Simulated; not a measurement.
## Quasiparticle gap of SiSO (1T monolayer (Janus))

How far does one-shot GW move the PBEsol gap of SiSO (1T monolayer (Janus))?

Program: an electronic-structure code. Level of theory: PBEsol, then G0W0 on it, plane waves, PAW. Results are calculated unless marked as measured.

This is a report of a sequence of runs, with most program output left out.

In doubt: masses and optical values from hybrid runs of this build are listed as unsure (in some of the runs), which bears on the screening that GW takes from such a start.

## (1) The starting structure

The cell holds 3 atoms: 1 Si, 1 O and 1 S. Its edges and angles: a = 2.834 Å, b = 2.834 Å, c = 31.800 Å, α = 90.0°, β = 90.0°, γ = 120.0°. Vacuum lies along c.

Coordinates:

```cif
data_structure
_symmetry_space_group_name_H-M 'P 1'
_symmetry_Int_Tables_number 1
_cell_length_a 2.8338
_cell_length_b 2.8338
_cell_length_c 31.8000
_cell_angle_alpha 90.000
_cell_angle_beta 90.000
_cell_angle_gamma 120.000
_cell_volume 221.16
loop_
_atom_site_label
_atom_site_type_symbol
_atom_site_fract_x
_atom_site_fract_y
_atom_site_fract_z
_atom_site_occupancy
Si1 Si 0.00000 0.00000 0.50000 1
O2 O 0.33333 0.66667 0.53621 1
S3 S 0.66667 0.33333 0.46379 1
```

The start is a generated structure, not a measured one. The Coulomb interaction is cut off across the vacuum.

The logs state that the PAW files were generated under PBE.

## (2) Relaxation

The structure is relaxed first.

This step: DFT, PBEsol, plane waves, PAW; PAW set soft_1.

File input.yaml:

```yaml
crystal:
  lattice:
    - [2.83383294, 0.0, 0.0]
    - [-1.41691647, 2.4541713161, 0.0]
    - [0.0, 0.0, 31.8]
  atoms:
    - { symbol: Si, position: [0.0, 0.0, 0.5] }
    - { symbol: O, position: [0.3333333333, 0.6666666667, 0.5362105059] }
    - { symbol: S, position: [0.6666666667, 0.3333333333, 0.4637894941] }
  periodic: [true, true, false]
kpoints:
  mp_grid: { grid: [9, 9, 1] }
hamiltonian:
  xc: pbesol
  pseudopotentials: { kind: paw, paw: { folder: soft_1 }, xc_functional: pbe }
scf:
  occupations: { method: fermi_dirac, width: 0.02 }
relax:
  f_tol: 0.01
  max_steps: 100
  cell: {}
```

Run with:

```console
dft run input.yaml --threads 4 --pin off --max-ram 17510MiB --backend cpu --events-out ev --progress --plain --runs-dir out
```

Wall time 12 s (4 threads of Arm Neoverse V1, shared host); peak memory 0.43 GiB.

The steps of the relaxation:

| step | energy less that of the first step (eV) | largest force component (eV/Å) | volume (Å³) |
| --- | --- | --- | --- |
| 1 | 0.0000 | 10.8075 | 221.16 |
| 2 | -1.5992 | 1.3690 | 243.25 |
| 3 | -1.6254 | 0.2861 | 244.04 |
| 4 | -1.6266 | 0.0350 | 244.33 |
| 5 | -1.6267 | 0.0044 | 244.21 |
| 6* | -1.6357 | 0.0066 | 244.21 |
| 7 | -1.6358 | 0.0078 | 244.65 |
| 8 | -1.6358 | 0.0005 | 244.83 |
| 9* | -1.6359 | 0.0004 | 244.83 |

Relaxation steps marked * repeat the geometry before them on a plane-wave basis chosen anew for their cell, so energy and pressure can jump there.

The run keeps the 6 symmetry operations that it works with, so distortions that break them were not tested.

| cell as run | before | after | change |
| --- | --- | --- | --- |
| a (Å) | 2.834 | 2.982 | +5.2 % |
| b (Å) | 2.834 | 2.982 | +5.2 % |

The atoms that moved most (Å, along periodic axes as changes of fractional coordinates times the final cell, across vacuum about the mean position):

| atom | dx | dy | dz | length |
| --- | --- | --- | --- | --- |
| Si1 | 0.000 | 0.000 | 0.169 | 0.169 |
| O2 | 0.000 | 0.000 | -0.117 | 0.117 |
| S3 | 0.000 | 0.000 | -0.052 | 0.052 |

Final coordinates:

```xyz
3
Lattice="2.9816 0.0000 0.0000 -1.4908 2.5822 0.0000 0.0000 0.0000 31.8000" Properties=species:S:1:pos:R:3
Si    0.0000    0.0000   16.0686
O     0.0000    1.7214   16.9349
S     1.4908    0.8607   14.6965
```

## (3) Bands along the symmetry lines

Levels along a band path and on the mesh show where this functional puts the band edges.

The cell differs from the one that the last finished run ended in (c 31.800 → 27.700 Å).

File input.yaml:

```yaml
crystal:
  lattice:
    - [2.9816107688, 0.0, 0.0]
    - [-1.4908053844, 2.58215067, 0.0]
    - [0.0, 0.0, 27.7]
  atoms:
    - { symbol: Si, position: [0.0, 0.0, 0.509127614] }
    - { symbol: O, position: [0.3333333333, 0.6666666667, 0.540403649] }
    - { symbol: S, position: [0.6666666667, 0.3333333333, 0.459596351] }
  periodic: [true, true, false]
kpoints:
  mp_grid: { grid: [9, 9, 1] }
  band_path:
    path:
      - [0, 0, 0]
      - [0.5, 0, 0]
      - [0.3333333333333, 0.3333333333333, 0]
      - [0, 0, 0]
    npoints: 10
hamiltonian:
  xc: pbesol
  pseudopotentials: { kind: paw, paw: { folder: soft_1 }, xc_functional: pbe }
scf:
  occupations: { method: fermi_dirac, width: 0.02 }
  n_extra_bands: 5
output:
  eigenvalues: true
  forces: true
  stress: true
  write_density: true
  write_potential: true
  elf: true
  volumetric_format: npy
```

The job ended after 3.8 s (4 threads; peak memory 0.42 GiB; 13 s of CPU time).

This step gave:

| Quantity | Value |
| --- | --- |
| filled bands | 8 |
| gap | 1.186 eV |
| valence top at | Γ |
| conduction bottom at | Γ |
| least direct gap | 1.186 eV |
| cell height | 27.70 Å |
| thickness between outer atoms | 2.238 Å |
| ionisation potential (top face) | 5.589 eV |
| electron affinity (top face) | 4.402 eV |

Over mesh and path the gap is 1.186 eV, direct, at k = Γ. The program's warnings for this run: xc potential rough in thin density.

Electronic bands along the path, in eV, zero at the top of the highest nominally filled band; v1 is the highest filled band, c1 the lowest empty one:

| point | v4 | v3 | v2 | v1 | c1 | c2 | c3 | c4 |
| --- | --- | --- | --- | --- | --- | --- | --- | --- |
| Γ | -4.78 | -3.07 | 0.00 | 0.00 | 1.19 | 4.84 | 5.37 | 5.82 |
| halfway | -5.40 | -3.99 | -2.60 | -0.97 | 2.78 | 4.38 | 5.66 | 6.68 |
| M | -5.94 | -4.26 | -2.70 | -1.68 | 1.35 | 5.02 | 5.45 | 7.59 |
| halfway | -6.79 | -4.73 | -2.92 | -2.42 | 2.62 | 6.09 | 6.54 | 7.12 |
| K | -6.81 | -6.13 | -3.11 | -2.33 | 3.38 | 5.47 | 6.94 | 7.77 |
| halfway | -5.92 | -3.94 | -2.77 | -1.87 | 3.39 | 4.91 | 6.26 | 7.10 |
| Γ | -4.78 | -3.07 | 0.00 | 0.00 | 1.19 | 4.84 | 5.37 | 5.82 |

ELF in the ca plane at fractional y = 0.000, with atoms of Si within 0.2 Å of it. It is the smooth field of the valence electrons, not physical close to the nuclei.

Ten even steps from '0' (0.00) to '9' (0.81), each cell a mean:
```
00000000000000001245333320000000000000000000
00000000000000235678535531000000000000000000
00000000000002578998535664200000000000000000
00000000000014799997324776310000000000000000
00000000000014799997435775310000000000000000
00000000000001357888645653100000000000000000
00000000000000012466424421000000000000000000
00000000000000000133242220000000000000000000
```
Columns run along c (16.0 Å, from fractional 0.24 to 0.81 of the cell), rows up along a (3.0 Å). Atoms in or near the plane, at fractional coordinates: Si at (0.51, 0.00).

Valence density in the ca plane at fractional y = 0.000, with atoms of Si within 0.2 Å of it. It is the smooth field of the valence electrons, not physical close to the nuclei.

Ten even steps from '0' (0.00 e/Å³) to '9' (0.67 e/Å³), each cell a mean:
```
00000000000000001345323310000000000000000000
00000000000000013567545421000000000000000000
00000000000000135887555641000000000000000000
00000000000000137996446752000000000000000000
00000000000000136997546652000000000000000000
00000000000000024677555531000000000000000000
00000000000000012356434320000000000000000000
00000000000000001245212310000000000000000000
```
Columns run along c (16.0 Å, from fractional 0.24 to 0.81 of the cell), rows up along a (3.0 Å). Atoms in or near the plane, at fractional coordinates: Si at (0.51, 0.00).

## (4) G0W0 on the 6×6×1 mesh

G0W0 replaces the xc potential by a self-energy built once from the orbitals of the start. Levels are corrected in the window of bands that the input names, at points of the mesh.

This step: G0W0 on PBEsol, plane waves, PAW; PAW set soft_1.

input.yaml, the sections that differ from step 3:

```yaml
kpoints:
  mp_grid: { grid: [6, 6, 1] }
scf:
  occupations: { method: fixed }
  convergence: { dr2_threshold: 1.0e-10 }
gw:
  n_empty_bands: 413
  ecut_chi: 90.0
  qp_bands: [v2, c2]
  qp_kpoints: band_edges
  screening: { model: contour_deformation }
# crystal, hamiltonian: as in step 3
# output: removed
```

Elapsed: 2.1 min, on 4 threads; peak memory 3 GiB.

Numbers from this step:

| Item | Value |
| --- | --- |
| bands summed | 421 |
| plane waves in the screening matrix | 391 |
| q-points in the mesh | 36 |
| G0W0 gap over the corrected points | 3.067 eV |
| k of the valence top | 0, 0, 0 |
| k of the conduction bottom | 0, 0, 0 |
| starting gap on the mesh | 1.179 eV |
| Z at the valence top | 0.7773 |
| Z at the conduction bottom | 0.8011 |
| least direct G0W0 gap over the corrected points | 3.067 eV |

Over 5 of 7 irreducible mesh points the G0W0 gap is 3.067 eV, direct, at k = Γ. The PBEsol gap of this run on the mesh is 1.179 eV. The two states that bound the G0W0 gap lie that far apart at the start, so the correction of the gap is 3.067 − 1.179 = +1.888 eV. The start of this run differs from the step before in mesh (9×9×1 and 6×6×1). The program marks 2 of the 20 corrected levels as in doubt (Σc rises), neither edge state among them.

Labels follow the order of the start: v1 is the top filled band, c1 the lowest empty one; levels that stay degenerate share a row, the window can cut a multiplet, doubted levels are not marked in this list, bands outside the window were not corrected, and the list may be a part of the corrected levels. Levels before and after the correction, in eV, zero at the valence-band top of each column:

|  | conduction bottom | valence top |
| --- | --- | --- |
| Kohn-Sham | 1.18 | 0.00 |
| G0W0 | 3.07 | 0.00 |

|  | level | occupation | energy (eV) |
| --- | --- | --- | --- |
| Kohn-Sham | Γ v2-v1 | 2 | 0.000 |
| Kohn-Sham | Γ c1 | 0 | 1.179 |
| Kohn-Sham | Γ c2 | 0 | 4.825 |
| G0W0 | Γ v2-v1 | 2 | 0.000 |
| G0W0 | Γ c1 | 0 | 3.067 |
| G0W0 | Γ c2 | 0 | 5.822 |

The parts of the quasiparticle energy for the two states that bound the G0W0 gap, in eV on the run's own scale (QP = start + Σx + Σc − Vxc, with Σc at the quasiparticle energy):

| edge | k | band | start | Σx | Σc | Vxc | Z | QP |
| --- | --- | --- | --- | --- | --- | --- | --- | --- |
| valence top | Γ | 7 | −5.375 | −19.013 | 1.486 | −16.681 | 0.777 | −6.222 |
| conduction bottom | Γ | 9 | −4.197 | −9.482 | −3.593 | −14.117 | 0.801 | −3.155 |

## (5) Spin-orbit coupling in PBEsol

This run has two-component orbitals with spin-orbit coupling.

This step: DFT, PBEsol with spin-orbit coupling, plane waves, PAW; PAW set soft_1.

File input.yaml:

```yaml
crystal:
  lattice:
    - [2.9816107688, 0.0, 0.0]
    - [-1.4908053844, 2.58215067, 0.0]
    - [0.0, 0.0, 27.7]
  atoms:
    - { symbol: Si, position: [0.0, 0.0, 0.509127614] }
    - { symbol: O, position: [0.3333333333, 0.6666666667, 0.540403649] }
    - { symbol: S, position: [0.6666666667, 0.3333333333, 0.459596351] }
  periodic: [true, true, false]
kpoints:
  mp_grid: { grid: [9, 9, 1] }
  band_path:
    path:
      - [0, 0, 0]
      - [0.5, 0, 0]
      - [0.3333333333333, 0.3333333333333, 0]
      - [0, 0, 0]
    npoints: 10
hamiltonian:
  xc: pbesol
  pseudopotentials: { kind: paw_fr, paw: { folder: soft_1 }, xc_functional: pbe }
scf:
  occupations: { method: fermi_dirac, width: 0.02 }
  n_extra_bands: 10
magnetization:
  noncollinear: true
  spin_orbit: true
output:
  eigenvalues: true
  forces: true
  stress: true
```

The job ended after 15 s (4 threads; peak memory 0.79 GiB).

This step gave:

| Property | Result |
| --- | --- |
| filled bands | 16 |
| gap | 1.152 eV |
| valence top at | Γ |
| conduction bottom at | Γ |
| least direct gap | 1.152 eV |
| cell height | 27.70 Å |
| thickness between outer atoms | 2.238 Å |
| ionisation potential (top face) | 5.554 eV |
| electron affinity (top face) | 4.402 eV |

Over mesh and path the gap is 1.152 eV, direct, at k = Γ. PBEsol+SOC against PBEsol: 1.152 − 1.186 = −0.034 eV, with the same mesh, set of files (read in its fully relativistic form for the spin-orbit run) and cutoff, and both edges at the same k points.

## (6) The runs together

Each gap is the least one over the points named; times are wall times on shared hosts, not benchmarks. A G0W0 time includes the run's own self-consistent start. Rows marked * are further runs, not shown as steps, whose inputs differ from the G0W0 step on the same start in the columns given; solver thresholds can differ too. Rows marked ? have an edge level that the program doubts.

| level | mesh | files, cutoff | bands summed, screening | points | gap (eV) | valence top | conduction bottom | least direct gap (eV) | time |
| --- | --- | --- | --- | --- | --- | --- | --- | --- | --- |
| PBEsol | 9×9×1 | soft_1 PAW, 420 eV | - | mesh and path | 1.186 | Γ | Γ | 1.186 | 3.8 s |
| PBEsol+SOC | 9×9×1 | soft_1 PAW, 420 eV | - | mesh and path | 1.152 | Γ | Γ | 1.152 | 15 s |
| G0W0@PBEsol* | 6×6×1 | soft_1 PAW, 420 eV | 75, 27 eV | 5 of 7 irreducible mesh points | 2.708 | Γ | Γ | 2.708 | 8 s |
| G0W0@PBEsol* | 6×6×1 | soft_1 PAW, 420 eV | 200, 54 eV | 5 of 7 irreducible mesh points | 2.828 | Γ | Γ | 2.828 | 28 s |
| G0W0@PBEsol | 6×6×1 | soft_1 PAW, 420 eV | 421, 90 eV | 5 of 7 irreducible mesh points | 3.067 | Γ | Γ | 3.067 | 2.1 min |
| G0W0@PBEsol* | 6×6×1 | soft_1 PAW, 420 eV | 767, 135 eV | 5 of 7 irreducible mesh points | 3.227 | Γ | Γ | 3.227 | 8 min |
| G0W0@PBEsol*? | 9×9×1 | soft_1 PAW, 420 eV | 200, 54 eV | 7 of 12 irreducible mesh points | 2.910 | Γ | Γ | 2.910 | 77 s |
| G0W0@PBEsol* | 3×3×1 | soft_1 PAW, 420 eV | 200, 54 eV | 2 of 3 irreducible mesh points | 2.364 | Γ | Γ | 2.364 | 9.9 s |

## (7) What came out

```
PBEsol gap over mesh and path                       : 1.186 eV, direct, at k = Γ
G0W0@PBEsol gap over 5 of 7 irreducible mesh points : 3.067 eV, direct, at k = Γ
PBEsol+SOC gap over mesh and path                   : 1.152 eV
GW settings                                         : 6×6×1 mesh, 413 empty bands, screening to 90 eV, PAW set soft_1 files
known limits                                        : finite bands, screening cutoff and k mesh; no spin-orbit coupling in G0W0; screening cutoff under 40 eV in some runs; crude mesh
```

**Reading.** Over 5 of 7 irreducible mesh points the G0W0 gap is 3.067 eV, direct, at k = Γ. The PBEsol gap of this run on the mesh is 1.179 eV. The two states that bound the G0W0 gap lie that far apart at the start, so the correction of the gap is 3.067 − 1.179 = +1.888 eV. The valence state moves by −6.222 − (−5.375) = −0.847 eV and the conduction state by −3.155 − (−4.197) = +1.042 eV, on the run's own scale; with 75 bands the edge states move by −0.190 and +1.340 eV, so the split between the edges depends on the bands and cutoff. Both edges that PBEsol shows over mesh and path lie at k points where levels were corrected. Levels at other points were not corrected, so a lower G0W0 gap elsewhere in the zone is not ruled out. From 75 bands and 27 eV to 767 bands and 135 eV the gap moves by 3.227 − 2.708 = +0.519 eV (rung by rung 2.708, 2.828, 3.067, 3.227 eV); bands and screening cutoff rise together, so their parts are not told apart. A line in one over the bands through the two highest rungs gives 3.227 + (3.227 − 3.067) × 421 / (767 − 421) = 3.422 eV, and through the pair below 3.067 + (3.067 − 2.828) × 200 / (421 − 200) = 3.283 eV. The two differ by 0.139 eV, not under the 0.030 eV asked, so the law does not hold well over these rungs and the limit is not known. With the 9×9×1 mesh in place of the 6×6×1 mesh and all else as in the G0W0@PBEsol row with 200 bands, the gap differs by 2.910 − 2.828 = +0.082 eV, and that of the start by 1.186 − 1.179 = +0.007 eV. The program doubts an edge level of G0W0@PBEsol with 200 bands (9×9×1, soft_1 PAW). With the 3×3×1 mesh in place of the 6×6×1 mesh and all else as in the G0W0@PBEsol row with 200 bands, the gap differs by 2.364 − 2.828 = −0.464 eV, and that of the start by 1.148 − 1.179 = −0.031 eV. G0W0 on other starts in this series, not shown as steps and not all at these settings: 3.516 eV on HSE06 (6×6×1, soft_1 PAW, 200 bands, 54 eV). PBEsol+SOC against PBEsol: 1.152 − 1.186 = −0.034 eV, with the same mesh, set of files (read in its fully relativistic form for the spin-orbit run) and cutoff, and both edges at the same k points. What spin-orbit coupling does to the G0W0 levels was not computed, so no sum with the G0W0 gap is formed. For the G0W0 step: the program marks 2 of the 20 corrected levels as in doubt (Σc rises), neither edge state among them. The G0W0 runs are scalar-relativistic. G0W0 is shown with one set of atomic data (soft_1 PAW), so the error from the files is not known here. A screening cutoff under 40 eV is crude: G0W0@PBEsol with 75 bands at 27 eV. The 3×3×1 mesh is crude for this cell: the images of its supercell lie only 9 Å apart.

[Paths, hosts, dates, memory and timing lines, banners, echoed tables and standing remarks are left out of the program output.]

[Logs are printed without paths, hosts, clocks, repeated set-up lines and the standing remarks that a program may print on its own settings, such as how far it seeks lower states.]

[Runs of the session that timed out or met a known fault of the program may be left out.]

[Cells called generated may have been cut or substituted from an entry of the Crystallography Open Database or the Materials Project.]

[Hosts, paths, dates, database ids (printed as entryN), source tags and the programs' standing remarks are cut or masked in the printed files.]
